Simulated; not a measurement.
# Converging the field response of a SrZrO3 (001), SrO faces film, part 2 of 3

Aim: a convergence study of the equivalent conductor thickness of a SrZrO3 (001), SrO faces film, with the cost of each setting.

Plane-wave DFT, PBE, built-in PAW (the session's first sound run).

So far, equivalent conductor thickness p/(ε₀AE) (Å): step 2 (single point, setting first choice) 9.39; step 3 (single point, box 26.2 Å) 9.39; step 4 (run, box 26.2 Å) 9.40; step 5 (single point, box 26.2 Å (run 2)) 9.39; step 6 (other k-mesh) 11.4.

## Step 7: Run, box 26.2 Å (run 2)

The input, input.yaml:

```yaml
crystal:
  lattice:
    - [4.1, 0.0, 0.0]
    - [0.0, 4.1, 0.0]
    - [0.0, 0.0, 26.2]
  atoms:
    - { symbol: Sr, position: [0.0, 0.0, 0.3435114504] }
    - { symbol: O, position: [0.5, 0.5, 0.3435114504] }
    - { symbol: Zr, position: [0.5, 0.5, 0.4217557252] }
    - { symbol: O, position: [0.0, 0.5, 0.4217557252] }
    - { symbol: O, position: [0.5, 0.0, 0.4217557252] }
    - { symbol: Sr, position: [0.0, 0.0, 0.5] }
    - { symbol: O, position: [0.5, 0.5, 0.5] }
    - { symbol: Zr, position: [0.5, 0.5, 0.5782442748] }
    - { symbol: O, position: [0.0, 0.5, 0.5782442748] }
    - { symbol: O, position: [0.5, 0.0, 0.5782442748] }
    - { symbol: Sr, position: [0.0, 0.0, 0.6564885496] }
    - { symbol: O, position: [0.5, 0.5, 0.6564885496] }
kpoints:
  mp_grid: { grid: [2, 2, 1] }
hamiltonian:
  xc: pbe
scf:
  occupations: { method: fixed }
  convergence: { dr2_threshold: 1.0e-10 }
efield:
  axis: 3
  dipole_correction: true
  ramp_position: 0.97
  ramp_width: 0.06
  amplitude: 0.1
output:
  write_potential: true
  write_density: true
  volumetric_format: npy
```

Launch:

```sh
> dft run input.yaml --threads 2 --pin off --max-ram 3072MiB --backend cpu --events-out ev --progress --plain --runs-dir out
```

Numbers of over 12 decimals in the logs are rounded to 6 here.

Log:

```text
[...]
Crystal: 12 atoms, lattice volume = 440.422 Å³
Basis set: ecut = 420 eV, 8591 PW (Γ)
Bands: 60, of which v1, the nominal top of the filled ones, is band 48 counted from 1 (47 counted from 0)
Symmetry: 8 space group operations
k-points: 3 of 4
[...]
Work function:   not extracted (applied field tilts the vacuum); planar V_es + V_field profile in the machine report
[...]
--- Band table (eV) ---
  k-point 0: bands = [... 44 lower, 1.4086, 1.4086, 1.5362, 1.5362, 3.5764, 4.0159, 4.7527, 5.1941, ... 8 higher]
  k-point 1: bands = [... 44 lower, 1.1956, 1.3788, 1.4155, 1.5605, 5.1970, 5.5535, 5.6898, 6.0634, ... 8 higher]
  k-point 2: bands = [... 44 lower, 1.5776, 1.5776, 1.6335, 1.7199, 6.3119, 6.3119, 6.5357, 6.5357, ... 8 higher]
[key lines of the parts left out:]
SCF converged after 15 iterations
Free energy (F): -22990.079271 eV
Fermi energy:    1.719912 eV
Dipole field:    D = 0.036675 V/Å  (p = 0.089265 e·Å, saw-weighted, corrected)
```

Wall time 3.9 s (2 threads of Arm Neoverse V2, shared host); peak memory 0.65 GiB.

The dipole corresponds to a conductor 9.609 Å thick, +2.37 % from the first choice, at 0.19 times its CPU time.

## Step 8: Single point, box 26.2 Å (run 4)

input.yaml, as its differences from that of step 7:

```diff
@@ -19,3 +19,3 @@
 kpoints:
-  mp_grid: { grid: [2, 2, 1] }
+  mp_grid: { grid: [3, 3, 1] }
 hamiltonian:
```

Log:

```text
[...]
Crystal: 12 atoms, lattice volume = 440.422 Å³
Basis set: ecut = 420 eV, 8591 PW (Γ)
Bands: 60, of which v1, the nominal top of the filled ones, is band 48 counted from 1 (47 counted from 0)
Symmetry: 8 space group operations
k-points: 3 of 9
[...]
Work function:   not extracted (applied field tilts the vacuum); planar V_es + V_field profile in the machine report
[...]
--- Band table (eV) ---
  k-point 0: bands = [... 44 lower, 1.3644, 1.3644, 1.5028, 1.5028, 3.5826, 4.0348, 4.7526, 5.2410, ... 8 higher]
  k-point 1: bands = [... 44 lower, 1.1878, 1.3745, 1.4351, 1.4880, 4.4502, 4.8818, 5.7222, 6.1483, ... 8 higher]
  k-point 2: bands = [... 44 lower, 1.2832, 1.3149, 1.4587, 1.5104, 5.1839, 5.5620, 6.4673, 6.6281, ... 8 higher]
[key lines of the parts left out:]
SCF converged after 15 iterations
Free energy (F): -22990.711308 eV
Fermi energy:    1.510446 eV
Dipole field:    D = 0.035902 V/Å  (p = 0.087382 e·Å, saw-weighted, corrected)
```

The job ended after 6.4 s (2 threads; peak memory 0.6 GiB; 12 s of CPU time).

The dipole corresponds to a conductor 9.406 Å thick, +0.21 % from the first choice, at 0.32 times its CPU time.

## Step 9: Single point, box 26.2 Å (run 5)

input.yaml, as its differences from that of step 8:

```diff
@@ -19,3 +19,3 @@
 kpoints:
-  mp_grid: { grid: [3, 3, 1] }
+  mp_grid: { grid: [12, 12, 1] }
 hamiltonian:
```

Log:

```text
[...]
Crystal: 12 atoms, lattice volume = 440.422 Å³
Basis set: ecut = 420 eV, 8591 PW (Γ)
Bands: 60, of which v1, the nominal top of the filled ones, is band 48 counted from 1 (47 counted from 0)
Symmetry: 8 space group operations
k-points: 28 of 144
[...]
k-point 0: bands = [... 44 lower, 1.3521, 1.3521, 1.4927, 1.4927, 3.5835, 4.0367, 4.7535, 5.2491, ... 8 higher]
  k-point 1: bands = [... 44 lower, 1.2657, 1.3268, 1.3944, 1.4753, 3.6412, 4.0930, 4.8173, 5.4173, ... 8 higher]
  k-point 2: bands = [... 44 lower, 1.0781, 1.2715, 1.4369, 1.4633, 3.8103, 4.2598, 5.0053, 5.8658, ... 8 higher]
  k-point 27: bands = [... 44 lower, 1.5673, 1.5791, 1.5791, 1.6570, 6.3181, 6.3181, 6.5531, 6.5531, ... 8 higher]
[key lines of the parts left out:]
SCF converged after 14 iterations
Free energy (F): -22990.795267 eV
Fermi energy:    1.657045 eV
Dipole field:    D = 0.035827 V/Å  (p = 0.087201 e·Å, saw-weighted, corrected)
```

Wall time 60 s (2 threads); peak memory 1.1 GiB.

The dipole corresponds to a conductor 9.387 Å thick, +0.00 % from the first choice, at 3.0 times its CPU time.

## Step 10: Run, box 18.2 Å

The cell differs from the one that the last finished run ended in (c 26.200 → 18.200 Å).

input.yaml, the sections that differ from step 9:

```yaml
crystal:
  lattice:
    - [4.1, 0.0, 0.0]
    - [0.0, 4.1, 0.0]
    - [0.0, 0.0, 18.2]
  atoms:
    - { symbol: Sr, position: [0.0, 0.0, 0.2747252747] }
    - { symbol: O, position: [0.5, 0.5, 0.2747252747] }
    - { symbol: Zr, position: [0.5, 0.5, 0.3873626374] }
    - { symbol: O, position: [0.0, 0.5, 0.3873626374] }
    - { symbol: O, position: [0.5, 0.0, 0.3873626374] }
    - { symbol: Sr, position: [0.0, 0.0, 0.5] }
    - { symbol: O, position: [0.5, 0.5, 0.5] }
    - { symbol: Zr, position: [0.5, 0.5, 0.6126373626] }
    - { symbol: O, position: [0.0, 0.5, 0.6126373626] }
    - { symbol: O, position: [0.5, 0.0, 0.6126373626] }
    - { symbol: Sr, position: [0.0, 0.0, 0.7252747253] }
    - { symbol: O, position: [0.5, 0.5, 0.7252747253] }
kpoints:
  mp_grid: { grid: [6, 6, 1] }
# hamiltonian, scf, efield, output: as in step 9
```

Log:

```text
[...]
Crystal: 12 atoms, lattice volume = 305.942 Å³
Basis set: ecut = 420 eV, 5949 PW (Γ)
Bands: 60, of which v1, the nominal top of the filled ones, is band 48 counted from 1 (47 counted from 0)
Symmetry: 8 space group operations
k-points: 10 of 36
[...]
k-point 0: bands = [... 44 lower, 3.5183, 3.5183, 3.6592, 3.6592, 5.7234, 6.3106, 7.4152, 7.6588, ... 8 higher]
  k-point 1: bands = [... 44 lower, 3.2448, 3.4375, 3.6034, 3.6310, 5.9591, 6.5147, 8.0318, 8.0608, ... 8 higher]
  k-point 2: bands = [... 44 lower, 3.3430, 3.5316, 3.5993, 3.6556, 6.6074, 7.1088, 8.3237, 8.4555, ... 8 higher]
  k-point 9: bands = [... 44 lower, 3.7334, 3.7455, 3.7455, 3.8238, 8.4853, 8.4853, 8.7152, 8.7152, ... 8 higher]
[key lines of the parts left out:]
SCF converged after 15 iterations
Free energy (F): -22990.794445 eV
Fermi energy:    3.823769 eV
Dipole field:    D = 0.051175 V/Å  (p = 0.086524 e·Å, saw-weighted, corrected)
```

It took 14 s on 2 threads; peak memory 0.57 GiB.

The dipole corresponds to a conductor 9.314 Å thick, -0.77 % from the first choice, at 0.67 times its CPU time.

## Step 11: Run, box 22.2 Å

The cell differs from the one that the last finished run ended in (c 18.200 → 22.200 Å).

input.yaml, the sections that differ from step 10:

```yaml
crystal:
  lattice:
    - [4.1, 0.0, 0.0]
    - [0.0, 4.1, 0.0]
    - [0.0, 0.0, 22.2]
  atoms:
    - { symbol: Sr, position: [0.0, 0.0, 0.3153153153] }
    - { symbol: O, position: [0.5, 0.5, 0.3153153153] }
    - { symbol: Zr, position: [0.5, 0.5, 0.4076576577] }
    - { symbol: O, position: [0.0, 0.5, 0.4076576577] }
    - { symbol: O, position: [0.5, 0.0, 0.4076576577] }
    - { symbol: Sr, position: [0.0, 0.0, 0.5] }
    - { symbol: O, position: [0.5, 0.5, 0.5] }
    - { symbol: Zr, position: [0.5, 0.5, 0.5923423423] }
    - { symbol: O, position: [0.0, 0.5, 0.5923423423] }
    - { symbol: O, position: [0.5, 0.0, 0.5923423423] }
    - { symbol: Sr, position: [0.0, 0.0, 0.6846846847] }
    - { symbol: O, position: [0.5, 0.5, 0.6846846847] }
# kpoints, hamiltonian, scf, efield, output: as in step 10
```

Log:

```text
[...]
Crystal: 12 atoms, lattice volume = 373.182 Å³
Basis set: ecut = 420 eV, 7307 PW (Γ)
Bands: 60, of which v1, the nominal top of the filled ones, is band 48 counted from 1 (47 counted from 0)
Symmetry: 8 space group operations
k-points: 10 of 36
[...]
k-point 0: bands = [... 44 lower, 2.2392, 2.2392, 2.3798, 2.3798, 4.4802, 4.9319, 5.9562, 6.1361, ... 8 higher]
  k-point 1: bands = [... 44 lower, 1.9654, 2.1586, 2.3241, 2.3505, 4.7081, 5.1513, 6.2241, 6.7527, ... 8 higher]
  k-point 2: bands = [... 44 lower, 2.0639, 2.2522, 2.3199, 2.3758, 5.3477, 5.7724, 6.9245, 7.0446, ... 8 higher]
  k-point 9: bands = [... 44 lower, 2.4545, 2.4662, 2.4662, 2.5443, 7.2056, 7.2056, 7.4402, 7.4402, ... 8 higher]
[key lines of the parts left out:]
SCF converged after 15 iterations
Free energy (F): -22990.794774 eV
Fermi energy:    2.544252 eV
Dipole field:    D = 0.042262 V/Å  (p = 0.087157 e·Å, saw-weighted, corrected)
```

Wall time 17 s (2 threads); peak memory 0.65 GiB.

The dipole corresponds to a conductor 9.382 Å thick, -0.05 % from the first choice, at 0.82 times its CPU time.

## Step 12: Single point, box 34.2 Å

The cell differs from the one that the last finished run ended in (c 22.200 → 34.200 Å).

input.yaml, the sections that differ from step 11:

```yaml
crystal:
  lattice:
    - [4.1, 0.0, 0.0]
    - [0.0, 4.1, 0.0]
    - [0.0, 0.0, 34.2]
  atoms:
    - { symbol: Sr, position: [0.0, 0.0, 0.3801169591] }
    - { symbol: O, position: [0.5, 0.5, 0.3801169591] }
    - { symbol: Zr, position: [0.5, 0.5, 0.4400584795] }
    - { symbol: O, position: [0.0, 0.5, 0.4400584795] }
    - { symbol: O, position: [0.5, 0.0, 0.4400584795] }
    - { symbol: Sr, position: [0.0, 0.0, 0.5] }
    - { symbol: O, position: [0.5, 0.5, 0.5] }
    - { symbol: Zr, position: [0.5, 0.5, 0.5599415205] }
    - { symbol: O, position: [0.0, 0.5, 0.5599415205] }
    - { symbol: O, position: [0.5, 0.0, 0.5599415205] }
    - { symbol: Sr, position: [0.0, 0.0, 0.6198830409] }
    - { symbol: O, position: [0.5, 0.5, 0.6198830409] }
# kpoints, hamiltonian, scf, efield, output: as in step 11
```

Log:

```text
[...]
Crystal: 12 atoms, lattice volume = 574.902 Å³
Basis set: ecut = 420 eV, 11267 PW (Γ)
Bands: 60, of which v1, the nominal top of the filled ones, is band 48 counted from 1 (47 counted from 0)
Symmetry: 8 space group operations
k-points: 10 of 36
[...]
k-point 0: bands = [... 44 lower, 0.2011, 0.2011, 0.3417, 0.3417, 2.4345, 2.8880, 3.2982, 4.0892, ... 8 higher]
  k-point 1: bands = [... 44 lower, -0.0728, 0.1205, 0.2859, 0.3125, 2.6613, 3.1121, 3.5452, 4.3431, ... 8 higher]
  k-point 2: bands = [... 44 lower, 0.0258, 0.2140, 0.2819, 0.3377, 3.3026, 3.7364, 4.2760, 5.0064, ... 8 higher]
  k-point 9: bands = [... 44 lower, 0.4163, 0.4280, 0.4280, 0.5061, 5.1678, 5.1678, 5.4027, 5.4027, ... 8 higher]
[key lines of the parts left out:]
SCF converged after 15 iterations
Free energy (F): -22990.795062 eV
Fermi energy:    0.506082 eV
Dipole field:    D = 0.027437 V/Å  (p = 0.087171 e·Å, saw-weighted, corrected)
```

The job ended after 26 s (2 threads; peak memory 0.88 GiB).

The dipole corresponds to a conductor 9.384 Å thick, -0.03 % from the first choice, at 1.3 times its CPU time.

## Step 13: Single point, box 26.2 Å (run 6)

input.yaml, the sections that differ from step 12:

```yaml
crystal:
  lattice:
    - [4.1, 0.0, 0.0]
    - [0.0, 4.1, 0.0]
    - [0.0, 0.0, 26.2]
  atoms:
    - { symbol: Sr, position: [0.0, 0.0, 0.3435114504] }
    - { symbol: O, position: [0.5, 0.5, 0.3435114504] }
    - { symbol: Zr, position: [0.5, 0.5, 0.4217557252] }
    - { symbol: O, position: [0.0, 0.5, 0.4217557252] }
    - { symbol: O, position: [0.5, 0.0, 0.4217557252] }
    - { symbol: Sr, position: [0.0, 0.0, 0.5] }
    - { symbol: O, position: [0.5, 0.5, 0.5] }
    - { symbol: Zr, position: [0.5, 0.5, 0.5782442748] }
    - { symbol: O, position: [0.0, 0.5, 0.5782442748] }
    - { symbol: O, position: [0.5, 0.0, 0.5782442748] }
    - { symbol: Sr, position: [0.0, 0.0, 0.6564885496] }
    - { symbol: O, position: [0.5, 0.5, 0.6564885496] }
efield:
  axis: 3
  dipole_correction: true
  ramp_position: 0.97
  ramp_width: 0.06
  amplitude: 0.005
# kpoints, hamiltonian, scf, output: as in step 12
```

Log:

```text
[...]
Crystal: 12 atoms, lattice volume = 440.422 Å³
Basis set: ecut = 420 eV, 8591 PW (Γ)
Bands: 60, of which v1, the nominal top of the filled ones, is band 48 counted from 1 (47 counted from 0)
Symmetry: 8 space group operations
k-points: 10 of 36
[...]
k-point 0: bands = [... 44 lower, 1.3692, 1.3692, 1.4789, 1.4789, 3.7654, 3.8747, 5.0003, 5.2584, ... 8 higher]
  k-point 1: bands = [... 44 lower, 1.0515, 1.2862, 1.4255, 1.4572, 4.0095, 4.0794, 5.2575, 5.7870, ... 8 higher]
  k-point 2: bands = [... 44 lower, 1.1897, 1.3555, 1.4453, 1.4702, 4.6574, 4.6935, 5.9871, 6.1611, ... 8 higher]
  k-point 9: bands = [... 44 lower, 1.5729, 1.5729, 1.5962, 1.6321, 6.4157, 6.4157, 6.4605, 6.4605, ... 8 higher]
[key lines of the parts left out:]
SCF converged after 15 iterations
Free energy (F): -22990.790012 eV
Fermi energy:    1.632052 eV
Dipole field:    D = 0.001790 V/Å  (p = 0.004358 e·Å, saw-weighted, corrected)
```

It took 20 s on 2 threads; peak memory 0.72 GiB.

The dipole corresponds to a conductor 9.381 Å thick, -0.06 % from the first choice, at 0.97 times its CPU time.

## Step 14: Run, box 26.2 Å (run 3)

input.yaml, as its differences from that of step 13:

```diff
@@ -30,3 +30,3 @@
   ramp_width: 0.06
-  amplitude: 0.005
+  amplitude: 0.03
 output:
```

Log:

```text
[...]
Crystal: 12 atoms, lattice volume = 440.422 Å³
Basis set: ecut = 420 eV, 8591 PW (Γ)
Bands: 60, of which v1, the nominal top of the filled ones, is band 48 counted from 1 (47 counted from 0)
Symmetry: 8 space group operations
k-points: 10 of 36
[...]
k-point 0: bands = [... 44 lower, 1.3675, 1.3675, 1.4803, 1.4803, 3.7344, 3.9040, 4.9714, 5.2575, ... 8 higher]
  k-point 1: bands = [... 44 lower, 1.0551, 1.2848, 1.4266, 1.4578, 3.9694, 4.1179, 5.2277, 5.8080, ... 8 higher]
  k-point 2: bands = [... 44 lower, 1.1886, 1.3564, 1.4435, 1.4726, 4.6086, 4.7409, 5.9550, 6.1608, ... 8 higher]
  k-point 9: bands = [... 44 lower, 1.5735, 1.5735, 1.5923, 1.6357, 6.3970, 6.3970, 6.4788, 6.4788, ... 8 higher]
[key lines of the parts left out:]
SCF converged after 15 iterations
Free energy (F): -22990.790394 eV
Fermi energy:    1.635653 eV
Dipole field:    D = 0.010742 V/Å  (p = 0.026146 e·Å, saw-weighted, corrected)
```

The job ended after 19 s (2 threads; peak memory 0.72 GiB; 38 s of CPU time).

The dipole corresponds to a conductor 9.382 Å thick, -0.05 % from the first choice, at 0.96 times its CPU time.

## Step 15: Single point, box 26.2 Å (run 7)

input.yaml, as its differences from that of step 14:

```diff
@@ -30,3 +30,3 @@
   ramp_width: 0.06
-  amplitude: 0.03
+  amplitude: 0.3
 output:
```

Log:

```text
[...]
Crystal: 12 atoms, lattice volume = 440.422 Å³
Basis set: ecut = 420 eV, 8591 PW (Γ)
Bands: 60, of which v1, the nominal top of the filled ones, is band 48 counted from 1 (47 counted from 0)
Symmetry: 8 space group operations
k-points: 10 of 36
[...]
k-point 0: bands = [... 44 lower, 1.2688, 1.3604, 1.5515, 1.5515, 3.0250, 3.8940, 4.4100, 5.1859, ... 8 higher]
  k-point 1: bands = [... 44 lower, 1.1559, 1.1913, 1.4914, 1.5042, 3.2514, 4.1349, 4.6417, 5.7491, ... 8 higher]
  k-point 2: bands = [... 44 lower, 1.1008, 1.4138, 1.4158, 1.5507, 3.9208, 4.8268, 5.2620, 6.0307, ... 8 higher]
  k-point 9: bands = [... 44 lower, 1.4729, 1.6209, 1.6209, 1.7209, 6.0684, 6.0684, 6.2773, 6.7605, ... 8 higher]
[key lines of the parts left out:]
SCF converged after 16 iterations
Free energy (F): -22990.829328 eV
Fermi energy:    1.720933 eV
Dipole field:    D = 0.108047 V/Å  (p = 0.262977 e·Å, saw-weighted, corrected)
```

It took 21 s on 2 threads; peak memory 0.73 GiB.

The dipole corresponds to a conductor 9.436 Å thick, +0.53 % from the first choice, at 1.0 times its CPU time.

## Step 16: Run, box 26.2 Å (run 4)

input.yaml, as its differences from that of step 15:

```diff
@@ -24,3 +24,3 @@
   occupations: { method: fixed }
-  convergence: { dr2_threshold: 1.0e-10 }
+  convergence: { dr2_threshold: 0.0001 }
 efield:
@@ -30,3 +30,3 @@
   ramp_width: 0.06
-  amplitude: 0.3
+  amplitude: 0.1
 output:
```

Log:

```text
[...]
Crystal: 12 atoms, lattice volume = 440.422 Å³
Basis set: ecut = 420 eV, 8591 PW (Γ)
Bands: 60, of which v1, the nominal top of the filled ones, is band 48 counted from 1 (47 counted from 0)
Symmetry: 8 space group operations
k-points: 10 of 36
[...]
k-point 0: bands = [... 44 lower, 1.3482, 1.3482, 1.4883, 1.4883, 3.5849, 4.0359, 4.7569, 5.2456, ... 8 higher]
  k-point 1: bands = [... 44 lower, 1.0738, 1.2675, 1.4326, 1.4594, 3.8118, 4.2591, 5.0087, 5.8622, ... 8 higher]
  k-point 2: bands = [... 44 lower, 1.1729, 1.3607, 1.4291, 1.4845, 4.4526, 4.8832, 5.7267, 6.1540, ... 8 higher]
  k-point 9: bands = [... 44 lower, 1.5635, 1.5751, 1.5751, 1.6525, 6.3176, 6.3176, 6.5508, 6.5508, ... 8 higher]
[key lines of the parts left out:]
SCF converged after 9 iterations
Free energy (F): -22990.794347 eV
Fermi energy:    1.652516 eV
Dipole field:    D = 0.035499 V/Å  (p = 0.086401 e·Å, saw-weighted, corrected)
```

Wall time 18 s (2 threads); peak memory 0.72 GiB; 35 s of CPU time.

The dipole corresponds to a conductor 9.301 Å thick, -0.92 % from the first choice, at 0.89 times its CPU time.

## Step 17: Run, box 26.2 Å (run 5)

input.yaml, as its differences from that of step 16:

```diff
@@ -24,3 +24,3 @@
   occupations: { method: fixed }
-  convergence: { dr2_threshold: 0.0001 }
+  convergence: { dr2_threshold: 1.0e-06 }
 efield:
```

Log:

```text
[...]
Crystal: 12 atoms, lattice volume = 440.422 Å³
Basis set: ecut = 420 eV, 8591 PW (Γ)
Bands: 60, of which v1, the nominal top of the filled ones, is band 48 counted from 1 (47 counted from 0)
Symmetry: 8 space group operations
k-points: 10 of 36
[...]
k-point 0: bands = [... 44 lower, 1.3523, 1.3523, 1.4927, 1.4927, 3.5836, 4.0367, 4.7537, 5.2491, ... 8 higher]
  k-point 1: bands = [... 44 lower, 1.0780, 1.2716, 1.4370, 1.4632, 3.8104, 4.2597, 5.0054, 5.8657, ... 8 higher]
  k-point 2: bands = [... 44 lower, 1.1769, 1.3650, 1.4329, 1.4886, 4.4511, 4.8837, 5.7233, 6.1576, ... 8 higher]
  k-point 9: bands = [... 44 lower, 1.5674, 1.5791, 1.5791, 1.6572, 6.3182, 6.3182, 6.5530, 6.5530, ... 8 higher]
[key lines of the parts left out:]
SCF converged after 11 iterations
Free energy (F): -22990.794360 eV
Fermi energy:    1.657151 eV
Dipole field:    D = 0.035799 V/Å  (p = 0.087133 e·Å, saw-weighted, corrected)
```

The job ended after 18 s (2 threads; peak memory 0.73 GiB).

The dipole corresponds to a conductor 9.379 Å thick, -0.08 % from the first choice, at 0.87 times its CPU time.

## Step 18: Single point, box 26.2 Å (run 8)

input.yaml, as its differences from that of step 17:

```diff
@@ -24,3 +24,3 @@
   occupations: { method: fixed }
-  convergence: { dr2_threshold: 1.0e-06 }
+  convergence: { dr2_threshold: 1.0e-08 }
 efield:
```

Log:

```text
[...]
Crystal: 12 atoms, lattice volume = 440.422 Å³
Basis set: ecut = 420 eV, 8591 PW (Γ)
Bands: 60, of which v1, the nominal top of the filled ones, is band 48 counted from 1 (47 counted from 0)
Symmetry: 8 space group operations
k-points: 10 of 36
[...]
k-point 0: bands = [... 44 lower, 1.3523, 1.3523, 1.4928, 1.4928, 3.5835, 4.0368, 4.7535, 5.2491, ... 8 higher]
  k-point 1: bands = [... 44 lower, 1.0781, 1.2716, 1.4370, 1.4633, 3.8103, 4.2598, 5.0052, 5.8657, ... 8 higher]
  k-point 2: bands = [... 44 lower, 1.1769, 1.3651, 1.4329, 1.4886, 4.4510, 4.8838, 5.7231, 6.1576, ... 8 higher]
  k-point 9: bands = [... 44 lower, 1.5674, 1.5791, 1.5791, 1.6572, 6.3181, 6.3181, 6.5531, 6.5531, ... 8 higher]
[key lines of the parts left out:]
SCF converged after 12 iterations
Free energy (F): -22990.794360 eV
Fermi energy:    1.657220 eV
Dipole field:    D = 0.035835 V/Å  (p = 0.087220 e·Å, saw-weighted, corrected)
```

Wall time 18 s (2 threads); peak memory 0.73 GiB; 35 s of CPU time.

The dipole corresponds to a conductor 9.389 Å thick, +0.02 % from the first choice, at 0.88 times its CPU time.

(Part 2 of 3 ends here.)

[Logs are printed without paths, hosts, clocks, repeated set-up lines and the standing remarks that a program may print on its own settings, such as how far it seeks lower states.]

[Hosts, paths, dates, database ids (printed as entryN), source tags and the programs' standing remarks are cut or masked in the printed files.]

[Maps of the electrostatic potential energy from the program leave out the sawtooth potential of an applied field or a dipole correction, so their vacuum need not be flat; planar profiles and work functions include it.]
